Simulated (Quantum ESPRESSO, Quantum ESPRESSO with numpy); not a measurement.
# PbF2 (invented, CdI2 type): polar coupling, polarons and model mobilities

Estimate the carrier mobilities of PbF2 (invented, CdI2 type) from masses, dielectric constants, phonons and deformation potentials. The cell was relaxed beforehand at this level; its volume lies 9.2 % over that of the starting entry.

Calculated with Quantum ESPRESSO 7.5; DFT PBE, scalar-relativistic, plane waves, SSSP efficiency pseudopotentials.

## 1. The structure

The structure is trigonal, space group P-3m1 (No. 164). Conventional cell: a = 3.983 Å, b = 3.983 Å, c = 5.080 Å, α = 90.00°, β = 90.00°, γ = 120.00°. Nearest to Pb lie 6 F at 2.51 Å. F has 3 Pb at 2.51 Å nearest. Farther neighbours and most contacts between anions are not listed.

## 2. Ground state

The self-consistent density of the unstrained cell, on which its band runs build.

File scf.in:

```
&CONTROL
  calculation = 'scf'
  prefix      = 'x'
  outdir      = './tmp'
  pseudo_dir  = './pseudo'
  tprnfor     = .true.
  tstress     = .true.
/
&SYSTEM
  ibrav       = 0
  nat         = 3
  ntyp        = 2
  ecutwfc     = 60.0
  ecutrho     = 480.0
  occupations = 'fixed'
  nbnd        = 16
/
&ELECTRONS
  conv_thr         = 1.0d-12
  mixing_beta      = 0.7
  electron_maxstep = 100
/
ATOMIC_SPECIES
 Pb    207.2000  Pb.upf
 F      18.9984  F.upf
CELL_PARAMETERS angstrom
     3.982809094    0.000000000    0.000000000
    -1.991404547    3.449213853    0.000000000
     0.000000000    0.000000000    5.080068683
ATOMIC_POSITIONS crystal
 Pb     0.000000000   0.000000000   0.000000000
 F      0.333333333   0.666666667   0.197558868
 F      0.666666667   0.333333333   0.802441132
K_POINTS automatic
 6 6 4 0 0 0
```

The run is started by

```console
$ OMP_NUM_THREADS=1 mpirun -n 4 pw.x -nk 4 -in scf.in > scf.out
```

Log:

```text
Program PWSCF v.7.5

     This program is part of the open-source Quantum ESPRESSO suite
     for quantum simulation of materials; please cite
         "P. Giannozzi et al., J. Phys.:Condens. Matter 21 395502 (2009);
         "P. Giannozzi et al., J. Phys.:Condens. Matter 29 465901 (2017);
         "P. Giannozzi et al., J. Chem. Phys. 152 154105 (2020);
     in publications or presentations arising from this work. More details at

     file Pb.upf: wavefunction(s)  6S renormalized
[...]
Total force =     0.000054     Total SCF correction =     0.000000

     Computing stress (Cartesian axis) and pressure

          total   stress  (Ry/bohr**3)                   (kbar)     P=       -0.01
   0.00000051  -0.00000000   0.00000000            0.08       -0.00        0.00
  -0.00000000   0.00000051   0.00000000           -0.00        0.08        0.00
  -0.00000000  -0.00000000  -0.00000132           -0.00       -0.00       -0.19

     Writing all to output data dir ./tmp/x.save/ :
     XML data file, charge density, pseudopotentials, collected wavefunctions

   JOB DONE.
[key lines of the parts left out:]
!    total energy              =    -967.96755797 Ry
convergence has been achieved in  16 iterations
```

The job ended after 18 s (4 MPI ranks of Arm Neoverse V1, shared host; peak memory 0.17 GiB; 74 s of CPU time).

A gap read on the k-mesh alone can miss the band edges.

Numbers from this step:

```
free energy                  : -13169.8695 eV
energy per atom              : -4389.9565 eV
volume per atom              : 23.26 Å³
pressure                     : -1.00e-3 GPa
gap on the ground-state mesh : 3.044 eV
```

At this level the gap is 3.04 eV on the k-mesh of the self-consistent run, which can miss the band edges.

## 3. Effective masses

Central differences along 13 directions give the curvature at each extremum. Two step lengths are used, which the caption names.

File bands.in:

```
&CONTROL
  verbosity = 'high'
  calculation = 'bands'
  prefix      = 'x'
  outdir      = './tmp'
  pseudo_dir  = './pseudo'
/
&SYSTEM
  nbnd = 23
  ibrav       = 0
  nat         = 3
  ntyp        = 2
  ecutwfc     = 60.0
  ecutrho     = 480.0
  occupations = 'fixed'
/
&ELECTRONS
  diago_full_acc = .true.
  diago_thr_init = 1.0d-9
  conv_thr         = 1.0d-12
  mixing_beta      = 0.7
  electron_maxstep = 100
/
ATOMIC_SPECIES
 Pb    207.2000  Pb.upf
 F      18.9984  F.upf
CELL_PARAMETERS angstrom
     3.982809094    0.000000000    0.000000000
    -1.991404547    3.449213853    0.000000000
     0.000000000    0.000000000    5.080068683
ATOMIC_POSITIONS crystal
 Pb     0.000000000   0.000000000   0.000000000
 F      0.333333333   0.666666667   0.197558868
 F      0.666666667   0.333333333   0.802441132
K_POINTS crystal
 106
   0.000000000  0.000000000 -0.500000000 1
   0.025355350 -0.012677675 -0.500000000 1
   0.000000000  0.021958377 -0.500000000 1
   0.000000000  0.000000000 -0.467659278 1
   0.017928940  0.006562448 -0.500000000 1
   0.017928940 -0.024491388 -0.500000000 1
   0.017928940 -0.008964470 -0.477131656 1
   0.017928940 -0.008964470 -0.522868344 1
      [... 98 more points cut here ...]
```

The run is started by

```console
$ OMP_NUM_THREADS=1 mpirun -n 4 pw.x -nk 4 -in bands.in > bands.out
```

Log:

```text
[banner, memory and clock lines left out]
Program PWSCF v.7.5

     file Pb.upf: wavefunction(s)  6S renormalized

     Atomic positions and unit cell read from directory:
     ./tmp/x.save/

     Message from routine setup:
     using ibrav=0 with symmetry is DISCOURAGED, use correct ibrav instead

     G-vector sticks info

     bravais-lattice index     =            0
     lattice parameter (alat)  =       7.5264  a.u.
     unit-cell volume          =     470.9511 (a.u.)^3
     number of atoms/cell      =            3
     number of atomic types    =            2
[...]
k = 0.0000 0.0254-0.3920 (  3744 PWs)   bands (ev):

[...]
9.7536  13.3523  15.1484  16.1008  16.4189  16.7439  17.4571

          k = 0.0000 0.0000-0.3666 (  3744 PWs)   bands (ev):

[...]
9.7508  13.2766  15.1783  16.4040  16.4256  16.4256  17.4935

     [... levels at further points cut ...]
          k = 0.3626 0.5481-0.4213 (  3694 PWs)   bands (ev):

   -18.4418 -18.4387 -12.6484 -12.6141 -12.6137 -12.4480 -12.4271  -4.1446
    -0.9557  -0.9386  -0.3016   0.5954   0.6019   2.2171   7.1758   8.2754
     8.6932  12.0718  12.5455  16.2999  17.6820  18.3121  18.5381

     XML data file, pseudopotentials, collected wavefunctions
```

Wall time 50 s (4 MPI ranks); peak memory 0.13 GiB; 3.3 min of CPU time.

This step gave:

| Quantity | Value |
| --- | --- |
| gap | 3.044 eV |
| least direct gap at the extrema | 4.189 eV |

Principal masses from central differences at 0.008 and 0.03 1/Å; none where several bands meet, where no mass tensor could be fitted or where the gap at the point is too small for a parabola; 0.04 and 0.08 1/Å away from Γ, extrapolated to zero step, since the plane-wave count jumps with k. Band extrema:

```tsv
band	point	k1	k2	k3	valleys in the zone	degeneracy	E - E_VBM (eV)	direct gap there (eV)	m1 (m_e)	m2 (m_e)	m3 (m_e)	DOS mass of one valley (m_e)	conductivity mass (m_e)	non-parabolicity (1/eV)
conduction	A	0	0	0.5	1	1	3.044	4.189	0.693	0.902	0.902	0.826	0.819	-
valence	H	0.3333	0.3333	0.5	2	1	0	4.964	1.81	1.81	25.7	4.38	2.62	-
```

The refined gap is 3.044 eV, within a few meV of the value on the ground-state mesh. Spin–orbit coupling is left out, and with these heavy atoms it can move the edges and change the masses.

## 4. Deformation potentials

Levels of different cells share no zero. Differences between bands need none; single edges are taken against the potential at the nuclei and a deep semicore band.

This step: DFT PBE, scalar-relativistic, plane waves, SSSP efficiency pseudopotentials (Quantum ESPRESSO with numpy post-processing).

Numbers from this step:

```yaml
modulus_for_uniform_scaling_voigt: 20.4 GPa
conduction_volume_potential: -2.399 eV, from the deepest semicore band
valence_volume_potential: -3.017 eV, from the deepest semicore band
longitudinal_constants: 68.1, 68.1, 1.8 GPa, along x, y and z of the run's Cartesian frame, ions relaxed
effective_acoustic_potentials: 3.14, 3.18 eV, electrons and holes, as the scattering model takes them: the volume part, with a shear part where a uniaxial potential or b and d were obtained; below cubic symmetry the r.m.s. over the strain directions that were run, each counted once
bulk_modulus: 1.7 GPa
volume_deformation_potential_of_the_gap: 0.618 eV, dE_gap/dlnV
```

Central differences at +-0.01; hydro per unit volume strain; mean over a degenerate set; potential at the nuclei: smooth potential under a Gaussian of 0.2 Å, mean over atoms; neither reference gives absolute potentials. Deformation, by row:

```tsv
strain	band	point	kx (Å⁻¹)	ky (Å⁻¹)	kz (Å⁻¹)	dE/d(strain), from the electrostatic potential at the nuclei (eV)	the same from the deepest semicore band (eV)	lowest branch less the mean (eV)	highest branch less the mean (eV)
hydro	conduction	A	0	0	-0.618	-1.141	-2.399	-	-
hydro	valence	H	0.526	-0.911	-0.618	-1.759	-3.017	-	-
xx	conduction	A	0	0	-0.618	-2.353	-4.255	-	-
xx	valence	H	0.526	-0.911	-0.618	-2.592	-4.493	-	-
zz	conduction	A	0	0	-0.618	1.288	1.292	-	-
zz	valence	H	0.526	-0.911	-0.618	-0.115	-0.111	-	-
```

One per cent more volume, by uniform scaling, moves the gap of 3.04 eV by +6 meV.

## 5. Linear response at Γ

Polar scattering is set by the two dielectric constants and the longitudinal optical modes, which linear response at the zone centre gives.

This step: DFT PBE, scalar-relativistic, plane waves, SSSP efficiency pseudopotentials (Quantum ESPRESSO 7.5).

File ph.in:

```
phonons
&INPUTPH
  prefix = 'x'
  outdir = './tmp'
  fildyn = 'g.dyn'
  tr2_ph = 1.0d-16
  epsil  = .true.
/
0.000000000 0.000000000 0.000000000
```

scf.in is that of step 2.

The run is started by

```console
$ OMP_NUM_THREADS=1 mpirun -n 4 ph.x -nk 4 -in ph.in > ph.out
```

Log:

```text
[banner, memory and clock lines left out]
Program PHONON v.7.5

     ./tmp/x.save/

     file Pb.upf: wavefunction(s)  6S renormalized

     IMPORTANT: XC functional enforced from input :
     Exchange-correlation= PBE
                           (   1   4   3   4   0   0   0)
     Any further DFT definition will be discarded
     Please, verify this is what you really want

     G-vector sticks info

     Reading collected, re-writing distributed wavefunctions in ./tmp/

     Number and degeneracy of irreps per q-point
[...]
freq (    8) =       7.011326 [THz] =     233.872664 [cm-1]
     freq (    9) =       7.011326 [THz] =     233.872664 [cm-1]
 **************************************************************************

     Mode symmetry, D_3d (-3m)  point group:

     freq (   1-   1) =         -0.1  [cm-1]   --> A_2u L_2'       I
     freq (   2-   3) =          1.2  [cm-1]   --> E_u  L_3'       I
     freq (   4-   5) =         91.9  [cm-1]   --> E_u  L_3'       I
     freq (   6-   6) =        171.9  [cm-1]   --> A_2u L_2'       I
     freq (   7-   7) =        226.0  [cm-1]   --> A_1g L_1        R
     freq (   8-   9) =        233.9  [cm-1]   --> E_g  L_3        R
```

It took 5.4 min on 4 MPI ranks; peak memory 0.21 GiB; 21 min of CPU time.

ε∞:

```
3.00 0.00 0.00
0.00 3.00 0.00
0.00 0.00 2.02
```

Born charge (rows field, columns displacement), before the sum rule (e), principal values of the symmetric part by kind of site:

```tsv
atom	atoms with these values	low	middle	high	mean
Pb1	1	1.42	3.65	3.65	2.91
F2	2	-1.82	-1.82	-0.71	-1.45
```

In full for Pb1:

```
3.65 0.00 0.00
0.00 3.65 0.00
0.00 0.00 1.42
```

Normalised displacements of the dynamical-matrix file; no sum rule. The modes at Γ (shares of kinetic energy by element, %):

```tsv
mode	frequency (cm⁻¹)	symmetry	Pb %	F %
1	-0.1	A_2u L_2' I	85	15
2	1.2	E_u L_3' I	85	15
3	1.2	E_u L_3' I	85	15
4	91.9	E_u L_3' I	15	85
5	91.9	E_u L_3' I	15	85
6	171.9	A_2u L_2' I	15	85
7	226.0	A_1g L_1 R	0	100
8	233.9	E_g L_3 R	0	100
9	233.9	E_g L_3 R	0	100
```

Displacements in mode 5 (91.9 cm⁻¹), the largest set to 1:
```
Pb1  0.00 -0.18  0.00
F2   0.00  1.00  0.00
F3   0.00  1.00  0.00
```

Displacements in mode 9 (233.9 cm⁻¹), the largest set to 1:
```
Pb1  0.00  0.00  0.00
F2   0.00 -1.00  0.00
F3   0.00  1.00  0.00
```

The principal values of the ε∞ are 2.02, 3.00 and 3.00. Mean Born charge (rows field, columns displacement), before the sum rule: Pb1 2.91, F2 -1.45 e.

## 6. dynmat.x

The dynamical matrix is diagonalised with the sum rule, and the modes' dipoles give the ionic part of the static constant.

File dynmat.in:

```
&INPUT
  fildyn = 'g.dyn'
  asr    = 'simple'
  fileig = 'dynmat.eig'
  lperm  = .true.
/
```

The run is started by

```console
$ dynmat.x -in dynmat.in > dynmat.out
```

Log:

```text
[banner, memory and clock lines left out]
Program DYNMAT v.7.5

     Reading Dynamical Matrix from file g.dyn
     ...Force constants read
     ...epsilon and Z* read
     A direction for q was not specified:TO-LO splitting will be absent

     Polarizability (A^3 units)
     multiply by 0.641554 for Clausius-Mossotti correction
        11.126570    0.000000    0.000000
         0.000000   11.126570   -0.000000
         0.000000    0.000000    5.672495

     IR activities are in (D/A)^2/amu units

# mode   [cm-1]    [THz]      IR
    1     -0.00   -0.0000    0.0000
[...]
... with zone-center polar mode contributions
[...]
0.000000   37.638768   -0.000000
        -0.000000   -0.000000    3.526268

000    -0.000000   0.000000   )
 ( -0.682834   0.000000     0.183679   0.000000    -0.000000   0.000000   )
 (  0.682834   0.000000    -0.183679   0.000000     0.000000   0.000000   )
     freq (    9) =       7.011070 [THz] =     233.864132 [cm-1]
 (  0.000000   0.000000     0.000000   0.000000    -0.000000   0.000000   )
 (  0.183679   0.000000     0.682834   0.000000    -0.000000   0.000000   )
 ( -0.183679   0.000000    -0.682834   0.000000     0.000000   0.000000   )
 **************************************************************************
```

It took 0.45 s on 1 thread; peak memory 0.16 GiB.

Unit eigenvectors of the mass-weighted matrix after the sum rule; no LO-TO term. The modes at Γ (shares of kinetic energy by element, %):

```tsv
mode	frequency (cm⁻¹)	symmetry	Pb %	F %
1	0.0	A_2u L_2' I	85	15
2	0.0	E_u L_3' I	84	16
3	0.0	E_u L_3' I	84	16
4	91.9	E_u L_3' I	15	85
5	91.9	E_u L_3' I	15	85
6	171.8	A_2u L_2' I	15	85
7	225.9	A_1g L_1 R	0	100
8	233.9	E_g L_3 R	0	100
9	233.9	E_g L_3 R	0	100
```

Each mode apart, no LO-TO term. Infrared lines, with heights relative to the strongest:

```tsv
position (cm⁻¹)	lines merged	label	IR intensity, relative
92	2	E_u L_3' I	100
172	1	A_2u L_2' I	7.6
226	1	A_1g L_1 R	0.0
234	2	E_g L_3 R	0.0
```

ε₀ (ions relaxed, fixed cell):

```
37.64  0.00  0.00
 0.00 37.64  0.00
 0.00  0.00  3.53
```

The highest mode in this list at Γ, 233.9 cm⁻¹, is mostly motion of F (100 % of the kinetic energy). The strongest infrared line lies at 92 cm⁻¹ (E_u L_3' I), followed by 172 (A_2u L_2' I).

## 7. Zone-centre modes with the field of longitudinal waves

File dynmat.in:

```
&INPUT
  fildyn = 'g.dyn'
  asr    = 'simple'
  fileig = 'dynmat.eig'
  q(1)   = 1.0
  q(2)   = 0.0
  q(3)   = 0.0
/
```

The run is started by

```console
$ dynmat.x -in dynmat.in > dynmat.out
```

Log:

```text
[banner, memory and clock lines left out]
Program DYNMAT v.7.5

     Reading Dynamical Matrix from file g.dyn
     ...Force constants read
     ...epsilon and Z* read

     Polarizability (A^3 units)
     multiply by 0.641554 for Clausius-Mossotti correction
        11.126570    0.000000    0.000000
         0.000000   11.126570   -0.000000
         0.000000    0.000000    5.672495

     IR activities are in (D/A)^2/amu units

# mode   [cm-1]    [THz]      IR
    1     -0.00   -0.0000    0.0000
    2     -0.00   -0.0000    0.0000
    3      0.00    0.0000    0.0000
[...]
freq (    7) =       7.011070 [THz] =     233.864132 [cm-1]
 (  0.000000   0.000000     0.000000   0.000000     0.000000   0.000000   )
 ( -0.695325   0.000000     0.128541   0.000000     0.000000   0.000000   )
 (  0.695325   0.000000    -0.128541   0.000000    -0.000000   0.000000   )
     freq (    8) =       7.011070 [THz] =     233.864132 [cm-1]
[...]
freq (    9) =       9.753291 [THz] =     325.334785 [cm-1]
[...]
(  0.701236   0.000000     0.000000   0.000000    -0.000000   0.000000   )
 (  0.701236   0.000000    -0.000000   0.000000    -0.000000   0.000000   )
 **************************************************************************
```

The job ended after 0.45 s (1 thread; peak memory 0.16 GiB).

## 8. Zone-centre modes with the field of longitudinal waves

File dynmat.in:

```
&INPUT
  fildyn = 'g.dyn'
  asr    = 'simple'
  fileig = 'dynmat.eig'
  q(1)   = 0.0
  q(2)   = 0.0
  q(3)   = 1.0
/
```

The run is started by

```console
$ dynmat.x -in dynmat.in > dynmat.out
```

Log:

```text
[banner, memory and clock lines left out]
Program DYNMAT v.7.5

     Reading Dynamical Matrix from file g.dyn
     ...Force constants read
     ...epsilon and Z* read

     Polarizability (A^3 units)
     multiply by 0.641554 for Clausius-Mossotti correction
        11.126570    0.000000    0.000000
         0.000000   11.126570   -0.000000
         0.000000    0.000000    5.672495

     IR activities are in (D/A)^2/amu units

# mode   [cm-1]    [THz]      IR
    1     -0.00   -0.0000    0.0000
    2      0.00    0.0000    0.0000
    3      0.00    0.0000    0.0000
[...]
freq (    7) =       6.803167 [THz] =     226.929214 [cm-1]
 (  0.000000   0.000000    -0.000000   0.000000    -0.128594   0.000000   )
 ( -0.000000   0.000000     0.000000   0.000000     0.701236   0.000000   )
 (  0.000000   0.000000    -0.000000   0.000000     0.701236   0.000000   )
     freq (    8) =       7.011070 [THz] =     233.864132 [cm-1]
[...]
freq (    9) =       7.011070 [THz] =     233.864132 [cm-1]
[...]
( -0.286477   0.000000    -0.646476   0.000000     0.000000   0.000000   )
 (  0.286477   0.000000     0.646476   0.000000    -0.000000   0.000000   )
 **************************************************************************
```

It took 0.45 s on 1 thread; peak memory 0.16 GiB.

## 9. Polaron and mobility models

The masses and dielectric data now enter closed formulas: Feynman's polaron for polar coupling.

This step: DFT PBE, scalar-relativistic, plane waves, SSSP efficiency pseudopotentials (Quantum ESPRESSO with numpy post-processing).

This step gave:

```yaml
electron_hydrogenic_level: 16.2 meV, effective-mass donor or acceptor, conductivity mass and static constant
electron_bohr_radius: 17 Å
```

Isotropic Froehlich model, one effective LO mode; binding, v, w, mass and radius near 0 K, while the mobility takes v and w at 300 K. Polarons, by row:

```tsv
carrier	Froehlich alpha	alpha hw (meV)	Feynman binding energy (meV)	v	w	model mass v²/w² (band masses)	radius (Å)	Hellwarth mobility at 300 K (cm²/Vs)
electron	6.08	208	235	4.78	1.79	7.1	9.92	1.62
hole	14	479	816	26.1	1.09	578	1.71	0.0743
```

Polar modes alone. Electron mobility, Hellwarth polaron against temperature:

```tsv
temperature (K)	electron mobility, Hellwarth polaron (cm²/Vs)
100	13.3
150	4.24
200	2.46
300	1.62
400	1.42
500	1.36
700	1.31
```

Polar modes alone. Hole mobility, Hellwarth polaron against temperature:

```tsv
temperature (K)	hole mobility, Hellwarth polaron (cm²/Vs)
100	13.7
150	1.51
200	0.384
300	0.0743
400	0.034
500	0.0248
700	0.0235
```

Formulas: α = (e²/4πε₀ħ)(1/ε∞ − 1/ε₀)√(m/2ħω) with the density-of-states mass of one valley; Feynman's variational v and w at temperature (Ōsaka), with Hellwarth's mobility on the conductivity mass; acoustic rate ∝ D² kT g(E)/C; Brooks–Herring impurities; elastic rates added at each energy, and the polar term solved with its in-scattering on Rode's ladder of energies E ± ħω; hydrogenic level 13.6 eV · m/ε₀² on the conductivity mass.

The models took:

| Item | Value |
| --- | --- |
| masses from | DFT PBE, scalar-relativistic, plane waves, SSSP efficiency pseudopotentials  |
| coupling from | DFT PBE, scalar-relativistic, plane waves, SSSP efficiency pseudopotentials  |
| ε∞ | 2.676  |
| ε static | 26.27  |
| LO energy | 34.24 meV, effective (Hellwarth-Biaggio B) |
| longitudinal modulus | 46 GPa |
| potential reference | deepest semicore band  |
| electron DOS mass | 0.826 m_e, one valley and band |
| electron conductivity mass | 0.819 m_e |
| electron valleys or bands | 1  |
| hole DOS mass | 4.38 m_e, one valley and band |
| hole conductivity mass | 2.62 m_e |
| hole valleys or bands | 2  |

## 10. Summary of results

| Item | Value |
| --- | --- |
| electron polaron | α = 6.08, binding 235 meV, Hellwarth mobility (polar modes) 1.62 cm²/Vs at 300 K |
| hole polaron | α = 14, binding 816 meV, Hellwarth mobility (polar modes) 0.0743 cm²/Vs at 300 K |
| electron hydrogenic level | 16.2 meV, effective-mass donor or acceptor, conductivity mass and static constant |
| electron bohr radius | 17 Å |

What this shows: Both carriers couple strongly (α over 6): the continuum model fails near the lattice spacing, and a small polaron is likely. No relaxation-time mobility is given for the electron: its polar coupling is too strong for a scattering picture. No relaxation-time mobility is given for the hole: its polar coupling is too strong for a scattering picture. The continuum model cannot tell whether a carrier traps itself on a few atoms, as holes do in many halides and oxides. The polaron radius of the hole lies under the size of the cell, where the continuum picture fails. The masses differ strongly by direction, which one averaged mobility hides. These are closed-form models on parabolic, isotropic bands, good for trends. They leave out intervalley, optical deformation and piezoelectric scattering, so where polar coupling is weak the mobilities can be several times too high, for holes up to ten times. Semilocal functionals usually give gaps that are too small, and light masses that are too light along with them. Spin–orbit coupling is left out, which can shift and split bands of the heavier elements. The structure was built on a prototype and is not known to exist; its stability against other structures was not tested.

[Launcher and loader lines and one remark on files are left out of these logs.]

[Logs are printed without paths, hosts, clocks, repeated set-up lines and the standing remarks that a program may print on its own settings, such as how far it seeks lower states.]

[Hosts, paths, dates, database ids (printed as entryN), source tags and the programs' standing remarks are cut or masked in the printed files.]
